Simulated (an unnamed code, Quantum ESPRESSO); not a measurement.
# Work function of Mo(100), 5 layers, one monolayer of Ga on top sites, part 2 of 6

How much energy does it take to lift an electron out of Mo(100), 5 layers, one monolayer of Ga on top sites, and how far do the settings matter?

Quantum ESPRESSO 7.5; plane-wave DFT, PBE, GBRV ultrasoft pseudopotentials; geometry and cross-check by the unnamed code with PAW datasets.

So far. Step 2 (Geometry from the unnamed code): The relaxation lowers the energy by 17 meV an atom. Held were the atoms numbered 1, 2 and 3; the forces quoted are those on the free ones.

### Step 3. Ground state

A dipole correction (tefield, dipfield, eamp = 0) lets each face keep its own vacuum level; its ramp sits in the vacuum at emaxpos, and symmetry is switched off.

Level of this step: plane-wave DFT, PBE, GBRV ultrasoft pseudopotentials (Quantum ESPRESSO 7.5).

scf.in

```
&control
  prefix = 'scf'
  outdir = './out'
  pseudo_dir = './pseudo'
  calculation = 'scf'
  tprnfor = .true.
  tefield = .true.
  dipfield = .true.
/
&system
  ibrav = 0
  nat = 6
  ntyp = 2
  ecutwfc = 40
  ecutrho = 200
  occupations = 'smearing'
  smearing = 'mv'
  degauss = 0.02
  edir = 3
  emaxpos = 0.97
  eopreg = 0.04
  eamp = 0.0
/
&electrons
  conv_thr = 1e-07
  mixing_beta = 0.4
  electron_maxstep = 120
  mixing_mode = 'local-TF'
/
ATOMIC_SPECIES
  Mo  95.9500  mo_pbe_v1.uspp.F.UPF
  Ga  69.7230  ga_pbe_v1.4.uspp.F.UPF
CELL_PARAMETERS angstrom
  3.15000000000000 0.00000000000000 0.00000000000000
  0.00000000000000 3.15000000000000 0.00000000000000
  0.00000000000000 0.00000000000000 25.30000000000000
ATOMIC_POSITIONS crystal
  Mo  0.000000000000 0.000000000000 0.328063241100
  Mo  0.500000000000 0.500000000000 0.390316205500
  Mo  0.000000000000 0.000000000000 0.452569170000
  Mo  0.500000000000 0.500000000000 0.516269205646
  Mo  -0.000000000000 0.000000000000 0.573484577886
  Ga  -0.000000000000 0.000000000000 0.676747885631
K_POINTS automatic
  8 8 1 0 0 0
```

On the command line:

```console
> OMP_NUM_THREADS=1 mpirun -n 4 pw.x -nk 4 -in scf.in > scf.out
```

Output:

```text
Program PWSCF v.7.5 starts
[citation notice left out]

     Parallel version (MPI & OpenMP), running on       4 processor cores
     Number of MPI processes:                 4
     Threads/MPI process:                     1

     MPI processes distributed on     1 nodes
[...]
Current dimensions of program PWSCF are:
     Max number of different atomic species (ntypx) = 10
     Max number of k-points (npk) =  40000
     Max angular momentum in pseudopotentials (lmaxx) =  4
     Presently no symmetry can be used with electric field

     K-points division:     npool     =       4
     Subspace diagonalization in iterative solution of the eigenvalue problem:
     a serial algorithm will be used

     G-vector sticks info
     --------------------
     sticks:   dense  smooth     PW     G-vecs:    dense   smooth      PW
     Sum         561     437    137                80871    57637   10099

     Using Slab Decomposition

     bravais-lattice index     =            0
     lattice parameter (alat)  =       5.9526  a.u.
     unit-cell volume          =    1694.0968 (a.u.)^3
     number of atoms/cell      =            6
     number of atomic types    =            2
     number of electrons       =        89.00
     number of Kohn-Sham states=           54
     kinetic-energy cutoff     =      40.0000  Ry
     charge density cutoff     =     200.0000  Ry
     scf convergence threshold =      1.0E-07
     mixing beta               =       0.4000
     number of iterations used =            8  local-TF  mixing
     Exchange-correlation=  SLA  PW   PBX  PBC
                           (   1   4   3   4   0   0   0)

     celldm(1)=   5.952637  celldm(2)=   0.000000  celldm(3)=   0.000000
     celldm(4)=   0.000000  celldm(5)=   0.000000  celldm(6)=   0.000000

     crystal axes: (cart. coord. in units of alat)
               a(1) = (   1.000000   0.000000   0.000000 )
               a(2) = (   0.000000   1.000000   0.000000 )
               a(3) = (   0.000000   0.000000   8.031746 )

     reciprocal axes: (cart. coord. in units 2 pi/alat)
               b(1) = (  1.000000  0.000000  0.000000 )
               b(2) = (  0.000000  1.000000  0.000000 )
               b(3) = (  0.000000  0.000000  0.124506 )

     PseudoPot. # 1 for Mo read from file:
     ./pseudo/mo_pbe_v1.uspp.F.UPF
     Pseudo is Ultrasoft + core correction, Zval = 14.0
     Generated by new atomic code, or converted to UPF format
     Using radial grid of  889 points,  6 beta functions with:
                l(1) =   0
                l(2) =   0
                l(3) =   1
                l(4) =   1
                l(5) =   2
                l(6) =   2
     Q(r) pseudized with  6 coefficients,  rinner =    1.000   1.000   1.000
                                                       1.000   1.000

     PseudoPot. # 2 for Ga read from file:
     ./pseudo/ga_pbe_v1.4.uspp.F.UPF
     Pseudo is Ultrasoft + core correction, Zval = 19.0
     Generated by new atomic code, or converted to UPF format
     Using radial grid of  871 points,  6 beta functions with:
                l(1) =   0
                l(2) =   0
                l(3) =   1
                l(4) =   1
                l(5) =   2
                l(6) =   2
     Q(r) pseudized with  8 coefficients,  rinner =    1.250   1.250   1.250
                                                       1.250   1.250

     atomic species   valence    mass     pseudopotential
     Mo               14.00    95.95000     Mo( 1.00)
     Ga               19.00    69.72300     Ga( 1.00)

     No symmetry found

   Cartesian axes

     site n.     atom                  positions (alat units)
         1        Mo     tau(   1) = (   0.0000000   0.0000000   2.6349206  )
         2        Mo     tau(   2) = (   0.5000000   0.5000000   3.1349206  )
         3        Mo     tau(   3) = (   0.0000000   0.0000000   3.6349206  )
         4        Mo     tau(   4) = (   0.5000000   0.5000000   4.1465431  )
         5        Mo     tau(   5) = (   0.0000000   0.0000000   4.6060825  )
         6        Ga     tau(   6) = (   0.0000000   0.0000000   5.4354671  )

     number of k points=    34  Marzari-Vanderbilt smearing, width (Ry)=  0.0200
                       cart. coord. in units 2pi/alat
        k(    1) = (   0.0000000   0.0000000   0.0000000), wk =   0.0312500
        k(    2) = (   0.0000000   0.1250000   0.0000000), wk =   0.0625000
        k(    3) = (   0.0000000   0.2500000   0.0000000), wk =   0.0625000
        k(    4) = (   0.0000000   0.3750000   0.0000000), wk =   0.0625000
        k(    5) = (   0.0000000  -0.5000000   0.0000000), wk =   0.0312500
        k(    6) = (   0.1250000   0.0000000   0.0000000), wk =   0.0625000
        k(    7) = (   0.1250000   0.1250000   0.0000000), wk =   0.0625000
        k(    8) = (   0.1250000   0.2500000   0.0000000), wk =   0.0625000
        k(    9) = (   0.1250000   0.3750000   0.0000000), wk =   0.0625000
        k(   10) = (   0.1250000  -0.5000000   0.0000000), wk =   0.0625000
[...]
k(   34) = (  -0.5000000  -0.5000000   0.0000000), wk =   0.0312500

     Dense  grid:    80871 G-vectors     FFT dimensions: (  27,  27, 216)

     Smooth grid:    57637 G-vectors     FFT dimensions: (  24,  24, 200)

     Check: negative core charge=   -0.000001

     Initial potential from superposition of free atoms

     starting charge      87.9947, renormalised to      89.0000

     negative rho (up, down):  5.297E-03 0.000E+00

     Adding external electric field

     Computed dipole along edir(3) :
        Dipole                8.5302 Ry au,         21.6816 Debye
        Dipole field          0.0633 Ry au,

        Potential amp.       -5.8083 Ry
        Total length         45.8977 bohr

     Starting wfcs are   77 randomized atomic wfcs

     Self-consistent Calculation

     iteration #  1     ecut=    40.00 Ry     beta= 0.40
     Davidson diagonalization with overlap
     ethr =  1.00E-02,  avg # of iterations = 16.5

     negative rho (up, down):  1.781E+00 0.000E+00

     Adding external electric field

     Computed dipole along edir(3) :
        Dipole              -47.0811 Ry au,       -119.6682 Debye
        Dipole field         -0.3492 Ry au,

        Potential amp.       32.0582 Ry
        Total length         45.8977 bohr

[...]
Dipole               -0.0336 Ry au,         -0.0853 Debye
[...]
total energy              =   -1111.73727717 Ry
     estimated scf accuracy    <       0.00102576 Ry

     iteration # 54     ecut=    40.00 Ry     beta= 0.40
[...]
negative rho (up, down):  4.229E-03 0.000E+00

[...]
Dipole               -0.0335 Ry au,         -0.0852 Debye
[...]
total energy              =   -1111.73728503 Ry
     estimated scf accuracy    <       0.00000110 Ry

     iteration # 55     ecut=    40.00 Ry     beta= 0.40
[...]
negative rho (up, down):  4.213E-03 0.000E+00

[...]
Dipole               -0.0332 Ry au,         -0.0845 Debye
[...]
total energy              =   -1111.73728541 Ry
     estimated scf accuracy    <       0.00000087 Ry

     iteration # 56     ecut=    40.00 Ry     beta= 0.40
[...]
negative rho (up, down):  4.197E-03 0.000E+00

[...]
Dipole               -0.0332 Ry au,         -0.0845 Debye
[...]
total energy              =   -1111.73728547 Ry
     estimated scf accuracy    <       0.00000104 Ry

     iteration # 57     ecut=    40.00 Ry     beta= 0.40
[...]
negative rho (up, down):  4.211E-03 0.000E+00

[...]
Dipole               -0.0330 Ry au,         -0.0840 Debye
[...]
total energy              =   -1111.73728547 Ry
     estimated scf accuracy    <       0.00000074 Ry

     iteration # 58     ecut=    40.00 Ry     beta= 0.40
[...]
negative rho (up, down):  4.217E-03 0.000E+00

[...]
Dipole               -0.0329 Ry au,         -0.0836 Debye
[...]
total energy              =   -1111.73728549 Ry
     estimated scf accuracy    <       0.00000021 Ry

     iteration # 59     ecut=    40.00 Ry     beta= 0.40
[...]
negative rho (up, down):  4.214E-03 0.000E+00

[...]
Dipole               -0.0329 Ry au,         -0.0836 Debye
[...]
End of self-consistent calculation

          k = 0.0000 0.0000 0.0000 (  7181 PWs)   bands (ev):

   -89.4128 -89.4060 -89.4060 -56.2554 -56.0100 -55.8896 -55.7796 -55.5497
   -30.4936 -30.4057 -30.4057 -30.2629 -30.0849 -30.0849 -30.0778 -29.8703
   -29.8703 -29.7548 -29.5616 -29.5616 -29.4993 -29.3395 -29.3395  -9.8284
    -9.8089  -9.7071  -9.7071  -9.6660  -2.5048  -1.4407  -0.0205   0.1591
     0.2073   1.0464   1.4506   1.6425   2.7261   3.7362   3.7362   3.8453
     3.9872   4.2024   4.2024   4.7745   4.8596   4.8993   4.9412   4.9412
     6.2069   6.2486   6.3662   6.3662   7.0467   7.8681

          k = 0.0000 0.1250 0.0000 (  7196 PWs)   bands (ev):

   -89.4128 -89.4063 -89.4059 -56.2421 -56.0027 -55.8829 -55.7856 -55.5567
   -30.5324 -30.4956 -30.3748 -30.2361 -30.1694 -30.0627 -29.9977 -29.9668
   -29.8672 -29.6761 -29.6106 -29.5802 -29.4725 -29.3641 -29.3574  -9.8183
    -9.7983  -9.7156  -9.7064  -9.6724  -2.2821  -1.1445   0.1925   0.3216
     0.4415   1.1576   1.5438   1.7482   2.8041   3.3817   3.4671   3.5399
     3.9408   4.2759   4.3296   4.4089   4.6986   5.0704   5.5589   5.5876
     5.6202   5.9435   6.4860   6.8721   7.1911   7.3932

          k = 0.0000 0.2500 0.0000 (  7180 PWs)   bands (ev):

   -89.4128 -89.4066 -89.4058 -56.2078 -55.9861 -55.8644 -55.8018 -55.5757
   -30.6487 -30.6238 -30.2900 -30.2828 -30.2371 -30.0279 -30.0040 -29.9702
   -29.8599 -29.6860 -29.6323 -29.5976 -29.4548 -29.4313 -29.3782  -9.8114
    -9.7556  -9.7361  -9.7046  -9.6876  -1.6439  -0.3978   0.4107   0.5716
     1.1801   1.3145   1.3736   2.5583   2.7226   2.8229   3.6368   3.6990
     3.8044   4.0106   4.1175   4.2034   5.0227   5.4427   5.6206   5.7307
     5.8587   5.9218   6.1045   6.5385   7.1420   7.4160

          k = 0.0000 0.3750 0.0000 (  7202 PWs)   bands (ev):

   -89.4129 -89.4070 -89.4057 -56.1691 -55.9715 -55.8408 -55.8211 -55.5989
   -30.7589 -30.7262 -30.3912 -30.2717 -30.1781 -30.0686 -29.9743 -29.9454
   -29.8462 -29.6985 -29.6872 -29.5905 -29.5180 -29.4385 -29.3868  -9.8077
    -9.7564  -9.7104  -9.7030  -9.7028  -0.7105   0.1635   0.2227   0.7989
     1.5929   1.6928   2.0139   2.2356   2.3560   3.2927   3.3840   3.5658
     3.7688   3.9557   4.5233   4.6513   5.0801   5.2278   5.5794   5.6534
     5.9026   6.0189   6.4976   6.6502   6.8749   7.5677

          k = 0.0000-0.5000 0.0000 (  7168 PWs)   bands (ev):

   -89.4127 -89.4071 -89.4056 -56.1511 -55.9665 -55.8306 -55.8286 -55.6104
   -30.8003 -30.7672 -30.4288 -30.2996 -30.1102 -30.1005 -29.9629 -29.9421
   -29.8223 -29.7316 -29.6758 -29.5953 -29.5670 -29.4354 -29.3868  -9.8063
    -9.7648  -9.7091  -9.7022  -9.6918  -0.0750   0.0914   0.2066   0.9967
     1.6601   2.0678   2.1334   2.1801   2.5235   2.8316   3.1403   3.2542
     3.5989   4.1360   4.3149   4.8723   5.1768   5.4699   5.6656   5.9068
     6.0564   6.3479   6.7123   6.9514   7.5260   7.6980

          k = 0.1250 0.0000 0.0000 (  7196 PWs)   bands (ev):

   -89.4128 -89.4063 -89.4059 -56.2421 -56.0027 -55.8829 -55.7856 -55.5567
   -30.5324 -30.4956 -30.3748 -30.2361 -30.1694 -30.0627 -29.9977 -29.9668
   -29.8672 -29.6761 -29.6106 -29.5802 -29.4725 -29.3641 -29.3574  -9.8183
    -9.7983  -9.7156  -9.7064  -9.6724  -2.2821  -1.1445   0.1925   0.3216
     0.4415   1.1576   1.5438   1.7482   2.8041   3.3817   3.4671   3.5399
     3.9408   4.2759   4.3296   4.4089   4.6986   5.0704   5.5589   5.5876
     5.6202   5.9435   6.4860   6.8721   7.1911   7.3933

[...]
the Fermi energy is     4.9931 ev

!    total energy              =   -1111.73728550 Ry
     estimated scf accuracy    <          2.4E-09 Ry
     smearing contrib. (-TS)   =      -0.00163952 Ry
     internal energy E=F+TS    =   -1111.73564598 Ry

     The total energy is F=E-TS. E is the sum of the following terms:
     one-electron contribution =   -8056.50127952 Ry
     hartree contribution      =    4033.99355200 Ry
     xc contribution           =    -144.86316725 Ry
     ewald contribution        =    3055.63524076 Ry
     electric field correction =       0.00000802 Ry

     convergence has been achieved in  59 iterations

     negative rho (up, down):  4.214E-03 0.000E+00

     Forces acting on atoms (cartesian axes, Ry/au):

     atom    1 type  1   force =    -0.00000015   -0.00000016    0.04905325
     atom    2 type  1   force =    -0.00000003   -0.00000027   -0.04087717
     atom    3 type  1   force =     0.00000025   -0.00000014   -0.00701265
     atom    4 type  1   force =     0.00000000   -0.00000014   -0.00097229
     atom    5 type  1   force =     0.00000013   -0.00000008    0.00001959
     atom    6 type  2   force =    -0.00000019    0.00000079   -0.00021072

     Total force =     0.064244     Total SCF correction =     0.000247

[...]
=------------------------------------------------------------------------------=
   JOB DONE.
=------------------------------------------------------------------------------=
[key lines of the parts left out:]
Dipole field         -0.0002 Ry au,
```

Read from the output:

- free energy: -15125.9563 eV
- Fermi energy: 4.993 eV
- dipole along the normal: -0.01741 e·Å

The run needed 59 iterations to bring the estimated error under 1e-07 Ry; the largest force on any atom, held or free, is 1.26 eV/Å.

### Step 4. Electrostatic potential

The vacuum level is read from the electrostatic potential (plot_num = 11), averaged over planes.

pot.in

```
&inputpp
  prefix = 'scf'
  outdir = './out'
  filplot = 'pot.dat'
  plot_num = 11
/
```

On the command line:

```console
> OMP_NUM_THREADS=1 mpirun -n 4 pp.x -in pot.in > pot.out
```

Output:

```text
[banner, memory and clock lines left out]
Program POST-PROC v.7.5 starts

          URL

     ./out/scf.save/

     IMPORTANT: XC functional enforced from input :
     Exchange-correlation= PBE
                           (   1   4   3   4   0   0   0)
     Any further DFT definition will be discarded
     Please, verify this is what you really want

     Check: negative core charge=   -0.000001

     negative rho (up, down):  4.214E-03 0.000E+00

     Adding external electric field

     Computed dipole along edir(3) :
        Dipole               -0.0329 Ry au,         -0.0836 Debye
        Dipole field         -0.0002 Ry au,

        Potential amp.        0.0224 Ry
        Total length         45.8977 bohr

     Calling punch_plot, plot_num =  11

     Adding external electric field

     Computed dipole along edir(3) :
        Dipole               -0.0329 Ry au,         -0.0836 Debye
        Dipole field         -0.0002 Ry au,

        Potential amp.        0.0224 Ry
        Total length         45.8977 bohr

     Writing data to file  pot.dat
     Message from routine chdens:
     namelist plot not found or invalid, exiting
```

Numbers from this step:

* work function of the upper face: 4.281 eV
* slope of the potential above: 4.71e-4 eV/Å
* upper vacuum line continued to the top atoms, over the Fermi level: 4.278 eV
* work function of the lower face: 3.963 eV
* slope of the potential below: -8.37e-4 eV/Å
* lower vacuum line continued to the bottom atoms, over the Fermi level: 3.958 eV

The potential energy, planar mean oscillates, so the rows of the table below give means over windows of 1.58 Å about each position, cut where the curve ends. Its maxima inside the range that stand out by 2 % of the span (Å: eV): 9.1: -8.10, 10.7: -8.44, 12.3: -7.89, 13.8: -10.7, 15.9: 2.14. Its minima: 8.3: -23.5, 9.8: -23.9, 11.5: -24.1, 13.1: -24.0, 14.5: -23.6, 17.1: -9.86.

Electrostatic potential energy of an electron, with the sawtooth; zero at the Fermi level. The potential energy, planar mean by z; means over each step:

```tsv
z (Å)	potential energy, planar mean (eV)
0.79	3.97
2.37	3.96
3.95	3.96
5.53	3.81
7.11	-0.809
8.69	-15.6
10.27	-16.2
11.85	-15.9
13.43	-17.4
15.01	-10.9
16.59	-4.00
18.17	0.0120
19.75	4.16
21.33	4.28
22.91	4.28
24.49	4.24
```

Electrostatic potential energy in the ca plane at fractional y = 0.000, with atoms of Mo and Ga within 0.2 Å of it. With pseudopotentials it is smooth inside the atoms' cores, unlike the true potential.

Ten even steps from '0' (-133 eV) to '9' (4 eV), each cell a mean:
```
30048999720169998400489975568999999999999999
75589999865689999756799987789999999999999999
99999999999999999999999999999999999999999999
99999999999999999999999999999999999999999999
99999999999999999999999999999999999999999999
87789999987899999877899998899999999999999999
52268999842379998622689976679999999999999999
20038999600058998200389865568999999999999999
```
Columns run along c (16.0 Å, from fractional 0.31 to 0.94 of the cell; values clipped at the 3rd and 97th percentile), rows up along a (3.1 Å). Atoms in or near the plane, at fractional coordinates: Mo at (0.33, 0.00), Mo at (0.45, 0.00), Mo at (0.57, 0.00), Ga at (0.68, 0.00).

The vacuum is flat to 0.8 meV/Å, so its level is well defined. Inside the slab the curve depends on the local part of the pseudopotentials; only the vacuum level has a meaning of its own.

### Step 5. Macroscopic average

A running mean over one period damps the atomic wiggles and leaves the mean of this pseudopotential's potential.

avg.in

```
1
pot.dat
1.0
643
3
2.9763186463
```

On the command line:

```console
> OMP_NUM_THREADS=1 average.x < avg.in > avg.out
```

Output:

```text
[banner, memory and clock lines left out]
Program AVERAGE v.7.5 starts

          URL

     Reading header from file  pot.dat
     Reading data from file  pot.dat
     Output written to file avg.dat

[...]
```

This step gave:

```
average.x's running mean inside the slab, on the run's own zero                  : -11.20 eV
mean potential by an exact Fourier window inside the slab, on the run's own zero : -11.20 eV
```

The potential energy (planar mean) oscillates, so the rows of the table below give means over windows of 1.61 Å about each position, cut where the curve ends. Its maxima inside the range that stand out by 2 % of the span (Å: eV): 9.0: -8.04, 10.6: -8.54, 12.3: -7.80, 13.8: -10.7, 15.9: 2.16. Its minima: 8.3: -23.5, 9.9: -24.0, 11.4: -24.1, 13.1: -24.1, 14.5: -23.7, 17.2: -9.87.

Electrostatic potential energy of an electron, with the sawtooth; zero at the Fermi level; window 1.5750 Å. Table of potential energy by z; means over each step:

```tsv
z (Å)	planar mean (eV)	running mean (eV)
0.81	3.97	3.99
2.42	3.96	3.96
4.02	3.96	3.95
5.63	3.77	3.68
7.24	-2.58	-3.75
8.85	-15.8	-15.5
10.46	-16.3	-16.2
12.07	-15.8	-15.9
13.68	-18.0	-17.1
15.29	-6.60	-7.03
16.90	-5.62	-4.45
18.51	2.21	1.41
20.12	4.23	4.20
21.73	4.28	4.28
23.34	4.28	4.28
24.95	4.21	4.18
```

Where the running mean is not flat inside, average.x's window, rounded to the grid, doesn't match the spacings there.

[end of part 2 of 6]

[Logs are printed without paths, hosts, clocks, repeated set-up lines and the standing remarks that a program may print on its own settings, such as how far it seeks lower states.]

[Hosts, paths, dates, database ids (printed as entryN), source tags and the programs' standing remarks are cut or masked in the printed files.]

[Maps of the electrostatic potential energy from the unnamed code leave out the sawtooth potential of an applied field or a dipole correction, so their vacuum need not be flat; planar profiles and work functions include it.]
